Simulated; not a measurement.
# Slab bands of 1T-PtTe2, 5 layers

Aim: the slab bands of 1T-PtTe2, 5 layers, with their weight on the outer layers.

Method: plane-wave DFT, PBE-D3(BJ), built-in PAW, in the first sound run; inputs show where later runs differ.

### 1. The starting structure

The cell holds 15 atoms: 10 Te and 5 Pt. Its edges and angles: a = 4.020 Å, b = 4.020 Å, c = 81.842 Å, α = 90.0°, β = 90.0°, γ = 120.0°. Vacuum lies along c.

### 2. Relaxation

The starting cell is a guess, so the in-plane lattice and the atoms are relaxed first, with the slab cut off from its images along the normal.

The input, input.yaml:

```yaml
crystal:
  lattice:
    - [4.02, 0.0, 0.0]
    - [-2.01, 3.4814221232, 0.0]
    - [0.0, 0.0, 81.8416338808]
  atoms:
    - { symbol: Te, position: [0.6666666667, 0.3333333333, 0.344567901] }
    - { symbol: Pt, position: [0.0, 0.0, 0.3595256105] }
    - { symbol: Te, position: [0.3333333333, 0.6666666667, 0.3744833201] }
    - { symbol: Te, position: [0.6666666667, 0.3333333333, 0.4148050957] }
    - { symbol: Pt, position: [0.0, 0.0, 0.4297628053] }
    - { symbol: Te, position: [0.3333333333, 0.6666666667, 0.4447205148] }
    - { symbol: Te, position: [0.6666666667, 0.3333333333, 0.4850422905] }
    - { symbol: Pt, position: [0.0, 0.0, 0.5] }
    - { symbol: Te, position: [0.3333333333, 0.6666666667, 0.5149577095] }
    - { symbol: Te, position: [0.6666666667, 0.3333333333, 0.5552794852] }
    - { symbol: Pt, position: [0.0, 0.0, 0.5702371947] }
    - { symbol: Te, position: [0.3333333333, 0.6666666667, 0.5851949043] }
    - { symbol: Te, position: [0.6666666667, 0.3333333333, 0.6255166799] }
    - { symbol: Pt, position: [0.0, 0.0, 0.6404743895] }
    - { symbol: Te, position: [0.3333333333, 0.6666666667, 0.655432099] }
  periodic: [true, true, false]
kpoints:
  mp_grid: { grid: [12, 12, 1] }
hamiltonian:
  xc: pbe
  dispersion: d3bj
scf:
  occupations: { method: fermi_dirac, width: 0.1 }
  convergence: { dr2_threshold: 1.0e-09 }
relax:
  f_tol: 0.01
  max_steps: 60
  cell: {}
output:
  write_potential: true
  write_density: true
  volumetric_format: npy
```

On the command line:

```
$ dft run input.yaml --threads 8 --pin off --max-ram 12288MiB --backend cpu --events-out ev --progress --plain --runs-dir out
```

Numbers of over 12 decimals in the logs are rounded to 6 here.

The log of the run:

```text
Warning: relax.cell: scf.convergence.dr2_threshold = 1e-9 eV is looser than the 1.19416349055e-10 eV advised for a relaxation that steers and ends on the stress (1e-10 eV for each atom of the cell: 15, times the square of relax.cell.stress_2d_tol = 0.05 N/m over 35.4 Å (the atoms' height at the walk's start and 5 Å past either face), 1.411e-2 GPa, over a crystal's default 0.05). What an SCF threshold leaves in a stress goes as its square root, and in the free energy as the threshold itself, and one threshold admits the most on a small cell: [figures from the program's tests cut] Set scf.convergence.dr2_threshold to 1.19416349055e-10 eV or tighter. [rest of the remark cut]
Engine: dft, aarch64-unknown-linux-gnu
Pseudopotentials: kind: paw
Pseudopotential: Te, paw, valence charge 16, recommended cutoff 420 eV (normal), Te.paw
Pseudopotential: Pt, paw, valence charge 18, recommended cutoff 420 eV (normal), Pt.paw
Functional definition: PBE
  parameter kappa = 0.804
  parameter beta = 0.066725
  exchange = pbe_x(kappa = kappa, mu = beta*pi^2/3)
  correlation = pbe_c(beta = beta)
Crystal: 15 atoms, lattice volume = 1145.400 Å³
Basis set: ecut = 420 eV, 22485 PW (Γ), exchange–correlation on 54×54×1152 points (8 copies of the dense FFT grid, shifted against one another)
Bands: 150, of which v1, the nominal top of the filled ones, is band 125 counted from 1 (124 counted from 0)
Symmetry: 12 space group operations
Space group: P-3m1 (ITA 164), of the structure as read, at distance tolerance 1.0e-4 Å
k-points: 19 of 144
Non-local potential: Te, projectors of the file, l = 0: 2, l = 1: 2, l = 2: 2, l = 3: 2
Non-local potential: Pt, projectors of the file, l = 0: 3, l = 1: 2, l = 2: 2, l = 3: 1
PAW form: soft (Blöchl's): semilocal exchange-correlation on the pseudo side does not see the compensation charge
PAW one-centre angular grid: Te, 590 points (default); XC on 64 Gauss nodes
PAW one-centre angular grid: Pt, 590 points (default); XC on 64 Gauss nodes
Initial density: superposition of atomic densities (neutral atoms: chi_scale 0, normalization atom), corrected by the library's trained network
Initial wavefunctions: pseudopotential atomic-orbital guess
Functional: x = pbe(κ = 0.804, μ = 0.219515), c = pbe(β = 0.066725)
SCF iter   1: F=—  HF=-132425.730555 eV  |F-HF|=—  |Δ(HF+E_count)|=         —  Δρ=1.37e-3  dr2=1.11e-1  ethr=1.77e-3  ⟨swp⟩=13.8  Hψ=17919  notcnv=0  defer=111
preconditioner: auto → LDOS  [metal: Δε(μ)=0.017 eV  Ē_g=9.033 eV  σ=0.100 eV  W_gap=0.04  n_scr=228 (ndim 8)  ℏωp=11.5 eV  f_vac=0.647  D(μ)=4.03/eV (n_scr^D=20)  β→1.0]
SCF iter   2: F=—  HF=-132425.721781 eV  |F-HF|=—  |Δ(HF+E_count)|=   8.77e-3  Δρ=1.38e-3  dr2=5.53e-2  ethr=4.43e-5  ⟨swp⟩=3.5  Hψ=7056  notcnv=0  defer=169
SCF iter   3: F=—  HF=-132425.707952 eV  |F-HF|=—  |Δ(HF+E_count)|=   1.38e-2  Δρ=1.97e-4  dr2=2.01e-3  ethr=2.21e-5  ⟨swp⟩=2.8  Hψ=5350  notcnv=0  defer=169
SCF iter   4: F=—  HF=-132425.707824 eV  |F-HF|=—  |Δ(HF+E_count)|=   1.28e-4  Δρ=5.33e-5  dr2=1.03e-4  ethr=8.04e-7  ⟨swp⟩=3.5  Hψ=5829  notcnv=0  defer=169
SCF iter   5: F=—  HF=-132425.707832 eV  |F-HF|=—  |Δ(HF+E_count)|=   7.20e-6  Δρ=3.15e-5  dr2=3.79e-5  ethr=4.12e-8  ⟨swp⟩=3.2  Hψ=5806  notcnv=0  defer=169
SCF iter   6: F=—  HF=-132425.707881 eV  |F-HF|=—  |Δ(HF+E_count)|=   4.88e-5  Δρ=8.77e-6  dr2=5.79e-7  ethr=1.52e-8  ⟨swp⟩=3.4  Hψ=5644  notcnv=0  defer=169
SCF iter   7: F=—  HF=-132425.708520 eV  |F-HF|=—  |Δ(HF+E_count)|=   6.39e-4  Δρ=3.01e-6  dr2=2.10e-7  ethr=2.32e-10  ⟨swp⟩=3.7  Hψ=6625  notcnv=0  defer=169
SCF iter   8: F=—  HF=-132425.708520 eV  |F-HF|=—  |Δ(HF+E_count)|=   3.23e-7  Δρ=1.12e-6  dr2=2.35e-8  ethr=8.41e-11  ⟨swp⟩=3.1  Hψ=5140  notcnv=0  defer=169
SCF iter   9: F=—  HF=-132425.708520 eV  |F-HF|=—  |Δ(HF+E_count)|=   2.72e-8  Δρ=3.26e-7  dr2=1.69e-9  ethr=9.40e-12  ⟨swp⟩=3.4  Hψ=5929  notcnv=0  defer=169
SCF iter  10: F=-132425.708520 eV  HF=-132425.708520 eV  |F-HF|=3.73e-9  |Δ(HF+E_count)|=   3.96e-9  Δρ=1.22e-7  dr2=2.96e-10  ethr=1.00e-12  ⟨swp⟩=11.5  Hψ=19721  notcnv=0
SCF 1 converged in 10 iterations: F = -132425.708520 eV  dr2 = 2.96e-10
  greatest PAW one-centre occupation: 1.000 electrons in one spin orbital (limit 2), on the Pt atom at site 13 (counted from 0), in its partial waves of l = 0
relax step   1: F+E_penalty+E_count = -132425.70852006 eV  Δ(F+E_penalty+E_count) = +0.000e0 eV  max|allowed force component| = 2.097e0 eV/Å  Δτ_max = 0.0000 Å  P = +21.210 N/m  Ω = 1145.400 Å³  fix = [c, alpha, beta]  reactions: c +0.000 N/m  (10 SCF iters, accepted)
Crystal: 15 atoms, lattice volume = 1166.769 Å³
Basis set: ecut = 420 eV, 22797 PW (Γ), exchange–correlation on 54×54×1152 points (8 copies of the dense FFT grid, shifted against one another)
Initial density: handed on by an earlier stage of this run
Initial wavefunctions: those handed on with the density
iter 1 solved again at ethr=1.60e-4 eV; its pass at ethr=3.10e-3 eV (dr2=4.01e-1 eV) is discarded
SCF iter   1: F=—  HF=-132427.334046 eV  |F-HF|=—  |Δ(HF+E_count)|=         —  Δρ=6.03e-3  dr2=4.06e-1  ethr=1.60e-4  ⟨swp⟩=5.5  Hψ=17861  notcnv=0  defer=2
preconditioner: auto → LDOS  [metal: Δε(μ)=0.016 eV  Ē_g=8.417 eV  σ=0.100 eV  W_gap=0.04  n_scr=228 (ndim 8)  ℏωp=11.4 eV  f_vac=0.642  D(μ)=5.54/eV (n_scr^D=24)  β→1.0]
SCF iter   2: F=—  HF=-132427.335404 eV  |F-HF|=—  |Δ(HF+E_count)|=   1.36e-3  Δρ=3.12e-3  dr2=2.73e-1  ethr=1.60e-4  ⟨swp⟩=3.9  Hψ=8092  notcnv=0  defer=71
SCF iter   3: F=—  HF=-132427.282426 eV  |F-HF|=—  |Δ(HF+E_count)|=   5.30e-2  Δρ=8.74e-4  dr2=1.83e-2  ethr=1.09e-4  ⟨swp⟩=3.1  Hψ=5664  notcnv=0  defer=118
SCF iter   4: F=—  HF=-132427.278173 eV  |F-HF|=—  |Δ(HF+E_count)|=   4.25e-3  Δρ=1.82e-4  dr2=4.54e-4  ethr=7.31e-6  ⟨swp⟩=2.9  Hψ=5869  notcnv=0  defer=128
SCF iter   5: F=—  HF=-132427.278226 eV  |F-HF|=—  |Δ(HF+E_count)|=   5.24e-5  Δρ=3.94e-5  dr2=3.18e-5  ethr=1.82e-7  ⟨swp⟩=3.6  Hψ=6066  notcnv=0  defer=128
SCF iter   6: F=—  HF=-132427.278284 eV  |F-HF|=—  |Δ(HF+E_count)|=   5.78e-5  Δρ=1.29e-5  dr2=5.25e-6  ethr=1.27e-8  ⟨swp⟩=3.1  Hψ=5156  notcnv=0  defer=128
SCF iter   7: F=—  HF=-132427.278912 eV  |F-HF|=—  |Δ(HF+E_count)|=   6.28e-4  Δρ=4.21e-6  dr2=4.74e-7  ethr=2.10e-9  ⟨swp⟩=3.1  Hψ=5166  notcnv=0  defer=143
SCF iter   8: F=—  HF=-132427.278913 eV  |F-HF|=—  |Δ(HF+E_count)|=   3.94e-7  Δρ=1.34e-6  dr2=8.45e-8  ethr=1.89e-10  ⟨swp⟩=3.2  Hψ=5162  notcnv=0  defer=143
SCF iter   9: F=—  HF=-132427.278913 eV  |F-HF|=—  |Δ(HF+E_count)|=   1.22e-7  Δρ=4.95e-7  dr2=8.20e-9  ethr=3.38e-11  ⟨swp⟩=3.3  Hψ=5218  notcnv=0  defer=142
[...]
Initial wavefunctions: pseudopotential atomic-orbital guess (no wavefunctions were taken with the density)
iter 1 solved again at ethr=1.90e-7 eV; its pass at ethr=3.10e-3 eV (dr2=4.76e-4 eV) is discarded
SCF iter   1: F=—  HF=-132427.991028 eV  |F-HF|=—  |Δ(HF+E_count)|=         —  Δρ=5.46e-5  dr2=9.22e-7  ethr=1.90e-7  ⟨swp⟩=6.8  Hψ=29406  notcnv=0  defer=2
preconditioner: auto → LDOS  [metal: Δε(μ)=0.058 eV  Ē_g=8.718 eV  σ=0.100 eV  W_gap=0.14  n_scr=228 (ndim 8)  ℏωp=11.5 eV  f_vac=0.673  D(μ)=5.44/eV (n_scr^D=24)  β→1.0]
SCF iter   2: F=—  HF=-132427.995062 eV  |F-HF|=—  |Δ(HF+E_count)|=   4.03e-3  Δρ=2.38e-6  dr2=1.87e-7  ethr=3.69e-10  ⟨swp⟩=5.1  Hψ=11360  notcnv=0  defer=11
SCF iter   3: F=—  HF=-132427.995055 eV  |F-HF|=—  |Δ(HF+E_count)|=   6.37e-6  Δρ=9.71e-7  dr2=1.75e-8  ethr=7.47e-11  ⟨swp⟩=3.6  Hψ=6507  notcnv=0  defer=14
SCF iter   4: F=—  HF=-132427.995061 eV  |F-HF|=—  |Δ(HF+E_count)|=   6.14e-6  Δρ=3.07e-7  dr2=3.13e-9  ethr=7.01e-12  ⟨swp⟩=3.3  Hψ=5694  notcnv=0  defer=14
iter 5 met the thresholds in force, and the SCF goes on: an eigenvalue changes by 1.32 meV, over its tolerance of 1.12 meV (output.eigenvalues, Limitations)
SCF iter   5: F=-132427.995062 eV  HF=-132427.995062 eV  |F-HF|=6.61e-8  |Δ(HF+E_count)|=   1.09e-7  Δρ=1.49e-7  dr2=3.95e-10  ethr=1.00e-12  ⟨swp⟩=28.8  Hψ=26462  notcnv=0
iter 6 met the thresholds in force, and the SCF goes on: an eigenvalue changes by 3.67 meV, over its tolerance of 1.05 meV (output.eigenvalues, Limitations)
SCF iter   6: F=-132427.995062 eV  HF=-132427.995062 eV  |F-HF|=1.40e-8  |Δ(HF+E_count)|=   6.25e-8  Δρ=4.23e-8  dr2=3.78e-11  ethr=1.00e-12  ⟨swp⟩=10.6  Hψ=16877  notcnv=0
Mixer restart at iter 6: flushing history
SCF iter   7: F=-132427.995062 eV  HF=-132427.995062 eV  |F-HF|=2.88e-8  |Δ(HF+E_count)|=   1.06e-8  Δρ=1.83e-7  dr2=2.36e-8  ethr=1.00e-12  ⟨swp⟩=2.0  Hψ=2956  notcnv=0  κ⁻¹=1.0e0(r=1)
SCF iter   8: F=-132427.995062 eV  HF=-132427.995062 eV  |F-HF|=4.71e-9  |Δ(HF+E_count)|=  6.11e-10  Δρ=6.42e-8  dr2=9.95e-10  ethr=1.00e-12  ⟨swp⟩=9.9  Hψ=15960  notcnv=0
SCF 11 converged in 8 iterations: F = -132427.995062 eV  dr2 = 9.95e-10
relax step  11: F+E_penalty+E_count = -132427.99506164 eV  Δ(F+E_penalty+E_count) = -7.868e-4 eV  max|allowed force component| = 9.708e-3 eV/Å  Δτ_max = 0.0000 Å  P = +0.021 N/m  Ω = 1154.972 Å³  fix = [c, alpha, beta]  reactions: c +0.000 N/m  stress off target by 2.10e-2 N/m on what of the cell is left free  SCF on the basis re-selected at this cell (its energy is not comparable with the rows above)  (8 SCF iters)
basis re-selected at this cell: Δ(F+E_penalty+E_count) = -7.868e-4 eV, ΔP = -0.006 N/m vs the last step (what re-selecting the basis moved, of the pressure what is left beyond the Pulay correction that the steps carried, after the strain that the cell walked since its last selection, with what the two solves' SCF thresholds leave and, on support functions, any second-order correction that the steps lacked; it is no m [...]
WARN: The output density's exchange-correlation potential varies sharply where the density is thin. Do not read a vacuum level from v_tot or v_xc, or from such a field of the output density. On a cell that repeats whose density bears no net charge and no dipole along the vacuum's axis use v_es (v_loc + v_h of the components); under efield.dipole_correction with no amplitude use v_es + v_field, which holds any externa [...]
SCF converged after 8 iterations
an eigenvalue changed by more than its tolerance at an iteration that met the thresholds in force, so the SCF went on 2 times, its first undamped step at iteration 6: the last check found none over its tolerance
Free energy (F): -132427.995062 eV
Harris-Foulkes:  -132427.995062 eV  (|F-HF|=4.71e-9)
Internal energy: -132427.816149 eV  (E = F + TS)
E sigma→0 (E₀):  -132427.905605 eV
Entropy (-TS):   -0.178912 eV (-11.927 meV/atom)
Fermi energy:    -4.399576 eV
--- Per-component energies (eV) ---
  E_band       = -8019.427597
  E_kinetic    = 5005.821218
  E_local      = -4827564.204456  (includes V_loc(G=0)·N_el)
  E_nonlocal   = -2107.089056
  E_hartree    = 2412229.252684
  E_xc         = -2558.414239
  E_vxc        = -2564.704670  (∫ρ·V_xc dr)
  E_paw        = -93896.557097  (= ΣΔE_a)
  E_vpaw       = -5247.770183  (= ΣTr[D̂ρ^β])
  E_aug_tail   = -0.000753  (compensation charges beyond the density's cutoff)
  E_ewald      = 2376471.142400
  E_disp       = -7.766850  (pairwise vdW)
  E_smearing   = -0.178912  (= −TS)
  E_closure    = -0.000000  (closes the sum)
  Σ components = -132427.995062   (vs F -132427.995062, Δ=0.00e0)
--- Forces (eV/Å), atoms counted from 1 ---
  atom   1  Te     0.00000000     0.00000000     0.00026191
  atom   2  Pt     0.00000000    -0.00000000     0.00022900
  atom   3  Te    -0.00000000    -0.00000000    -0.00701236
  atom   4  Te     0.00000000     0.00000000     0.00970809
  atom   5  Pt     0.00000000    -0.00000000    -0.00559123
  atom   6  Te    -0.00000000    -0.00000000    -0.00638206
  atom   7  Te     0.00000000     0.00000000     0.00951391
  atom   8  Pt     0.00000000     0.00000000     0.00000000
  atom   9  Te    -0.00000000     0.00000000    -0.00951391
  atom  10  Te     0.00000000     0.00000000     0.00638206
  atom  11  Pt    -0.00000000     0.00000000     0.00559123
  atom  12  Te    -0.00000000    -0.00000000    -0.00970809
  atom  13  Te     0.00000000     0.00000000     0.00701236
  atom  14  Pt     0.00000000     0.00000000    -0.00022900
  atom  15  Te    -0.00000000    -0.00000000    -0.00026191
  max |Σ_I F_I| component: 8.96e-18 eV/Å
--- 2D stress c σ (N/m, compression-positive) ---
        0.020982      -0.000000       0.000000
       -0.000000       0.020982       0.000000
        0.000000       0.000000       0.000000
  P = ½ c Tr σ = 0.0210 N/m
--- Band table (eV; the first three rows and the last of 19) ---
  k-point 0: bands = [... 121 lower, -4.8396, -4.4724, -3.7143, -3.4347, -3.4347, -3.0980, -3.0980, -3.0651, ... 21 higher]
  k-point 1: bands = [... 121 lower, -4.5274, -4.2439, -4.0483, -3.7430, -3.5822, -3.3311, -3.2021, -3.1105, ... 21 higher]
  k-point 2: bands = [... 121 lower, -5.0056, -4.8849, -4.4683, -4.0546, -3.8172, -3.6424, -3.4823, -3.3837, ... 21 higher]
  k-point 18: bands = [... 121 lower, -6.4115, -6.4115, -6.1565, -6.1565, -4.4801, -4.4801, -3.9988, -3.9988, ... 21 higher]
  the weakly bound empty levels are not read free of the cell's end (no_gap_told)
--- Relaxed structure (10 steps of the walk, 10 accepted, 1 SCFs on fresh bases) ---
  F+E_penalty+E_count = -132427.99506164 eV   max|allowed force component| = 9.708e-3 eV/Å   (the final SCF, on the basis selected at the relaxed cell)
  cell:  # Å, volume = 1154.9721 Å³
    - [4.036763, 0.0, 0]
    - [-2.018382, 3.495940, 0]
    - [0, 0, 81.8416338808]
  atoms:
    - { symbol: Te, position: [0.666667, 0.333333, 0.358017] }
    - { symbol: Pt, position: [-2.334512222767922e-17, 0, 0.375018] }
    - { symbol: Te, position: [0.333333, 0.666667, 0.391525] }
    - { symbol: Te, position: [0.666667, 0.333333, 0.420828] }
    - { symbol: Pt, position: [-1.1646785652327544e-17, 0, 0.437492] }
    - { symbol: Te, position: [0.333333, 0.666667, 0.454264] }
    - { symbol: Te, position: [0.666667, 0.333333, 0.483245] }
    - { symbol: Pt, position: [0, 0, 0.5] }
    - { symbol: Te, position: [0.333333, 0.666667, 0.516755] }
    - { symbol: Te, position: [0.666667, 0.333333, 0.545736] }
    - { symbol: Pt, position: [1.1646785652327534e-17, 0, 0.562508] }
    - { symbol: Te, position: [0.333333, 0.666667, 0.579172] }
    - { symbol: Te, position: [0.666667, 0.333333, 0.608475] }
    - { symbol: Pt, position: [2.3345122227679203e-17, 0, 0.624982] }
    - { symbol: Te, position: [0.333333, 0.666667, 0.641983] }
```

It took 13 min on 8 threads of Arm Neoverse N1, shared host; peak memory 7.2 GiB.

Relaxation path:

```tsv
step	energy less that of the first step (eV)	largest force component (eV/Å)	volume (Å³)
1	0.0000	2.0971	1145.40
2	-1.5704	0.4486	1166.77
3	-1.8703	0.1775	1130.02
4	-1.9750	0.1197	1126.91
5	-2.0855	0.1133	1132.08
6	-2.1738	0.0858	1137.52
7	-2.2436	0.0939	1142.81
8	-2.2740	0.0981	1150.50
9	-2.2851	0.0281	1154.09
10	-2.2858	0.0097	1154.97
11*	-2.2865	0.0097	1154.97
```

Relaxation steps marked * repeat the geometry before them on a plane-wave basis chosen anew for their cell, so energy and pressure can jump there.

Forces are held to the 12 operations that the run works with; a distortion that breaks them can't arise in this run.

```tsv
cell as run	before	after	change
a (Å)	4.020	4.037	+0.4 %
b (Å)	4.020	4.037	+0.4 %
```

The atoms that moved most (Å, along periodic axes as changes of fractional coordinates times the final cell, across vacuum about the mean position):

```tsv
atom	dx	dy	dz	length
Te3	0.000	0.000	1.395	1.395
Te13	0.000	0.000	-1.395	1.395
Pt14	0.000	0.000	-1.268	1.268
Pt2	0.000	0.000	1.268	1.268
Te15	0.000	0.000	-1.101	1.101
Te1	0.000	0.000	1.101	1.101
Te10	0.000	0.000	-0.781	0.781
Te6	0.000	0.000	0.781	0.781
```

This step gave:

| Property | Result |
| --- | --- |
| energy at zero smearing | -132427.9056 eV |

The lattice constant a goes from 4.020 to 4.037 Å.

(Part 1 of 3 ends here.)

[Logs are printed without paths, hosts, clocks, repeated set-up lines and the standing remarks that a program may print on its own settings, such as how far it seeks lower states.]

[Hosts, paths, dates, database ids (printed as entryN), source tags and the programs' standing remarks are cut or masked in the printed files.]

[Maps of the electrostatic potential energy from the program leave out the sawtooth potential of an applied field or a dipole correction, so their vacuum need not be flat; planar profiles and work functions include it.]
